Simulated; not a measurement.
Records of electronic-structure calculations.

```json
{"subject": "Bands by layer and vacuum level of TiN(100) with 1 of 4 top-layer N replaced by F", "lattice_ang": [[5.9991, 0.0, 0.0], [0.0, 5.9991, 0.0], [0.0, 0.0, 20.363]], "atoms": [["F", 0.0, 0.0, 0.7016], ["Ti", 0.2608, 0.2608, 0.6524], ["N", 0.0, 0.5, 0.6614], ["Ti", 0.2608, 0.7392, 0.6524], ["N", 0.5, 0.0, 0.6614], ["Ti", 0.7392, 0.2608, 0.6524], ["N", 0.5, 0.5, 0.6592], ["Ti", 0.7392, 0.7392, 0.6524], ["Ti", 0.0, 0.0, 0.5448], ["N", 0.249, 0.249, 0.5535], ["Ti", 0.0, 0.5, 0.5534], ["N", 0.249, 0.751, 0.5535], ["Ti", 0.5, 0.0, 0.5534], ["N", 0.751, 0.249, 0.5535], ["Ti", 0.5, 0.5, 0.5513], ["N", 0.751, 0.751, 0.5535], ["N", 0.0, 0.0, 0.4479], ["Ti", 0.25, 0.25, 0.4479], ["N", 0.0, 0.5, 0.4479], ["Ti", 0.25, 0.75, 0.4479], ["N", 0.5, 0.0, 0.4479], ["Ti", 0.75, 0.25, 0.4479], ["N", 0.5, 0.5, 0.4479], ["Ti", 0.75, 0.75, 0.4479], ["Ti", 0.0, 0.0, 0.3438], ["N", 0.25, 0.25, 0.3438], ["Ti", 0.0, 0.5, 0.3438], ["N", 0.25, 0.75, 0.3438], ["Ti", 0.5, 0.0, 0.3438], ["N", 0.75, 0.25, 0.3438], ["Ti", 0.5, 0.5, 0.3438], ["N", 0.75, 0.75, 0.3438]], "method": "DFT, PBE, plane-wave PAW, default files, scalar-relativistic", "program": "unnamed code", "settings_of_one_run": "cutoff 420 eV, 6×6×1 k-mesh, Fermi-Dirac occupations, smearing width 0.05 eV, collinear spin, photon energies (21.2, 60, 150, 1486.7, 5950) eV, gaussian fwhm 0.6 eV, lorentzian fwhm at zero 0.1 eV, lorentzian slope 0.05 eV per eV, sample temperature 300 K, light unpolarised, analyser angle 90 deg from the beam (unpolarised) or the polarisation (linear), emission gaussian fwhm 0.3 eV, emission angle 30 deg from the normal, DOS method Gaussian, spectral half width 0.15 eV, supercell matrix ([2, 0, 0], [0, 2, 0], [0, 0, 1]), primitive lattice ([2.999547, 0.0, 0.0], [0.0, 2.999547, 0.0], [0.0, 0.0, 20.363]) Å, paw, dipole on, PAW set soft 2, starting moments on Ti, summing to 0 μB", "cost": "2 runs, 23 min in all on 4 threads of Intel Xeon at 2.80GHz (Skylake/Cascade Lake), shared host (the runs of this entry)", "notes": "The program’s warnings: seeded moment not kept, vacuum density over bound and xc potential rough in thin density.", "results": {"work_function": "2.99 eV (other face 2.43 eV)", "ti_3d_centre_of_the_filled_part_above_minus_10_ev_from_the_plotted_curve_layer_1": "-3.25 eV", "ti_3d_centre_of_the_filled_part_above_minus_10_ev_from_the_plotted_curve_layer_3": "-3.80 eV"}}
```

[Logs are printed without paths, hosts, clocks, repeated set-up lines and the standing remarks that a program may print on its own settings, such as how far it seeks lower states.]

[Hosts, paths, dates, database ids (printed as entryN), source tags and the programs' standing remarks are cut or masked in the printed files.]

[Maps of the electrostatic potential energy from the program leave out the sawtooth potential of an applied field or a dipole correction, so their vacuum need not be flat; work functions include it.]
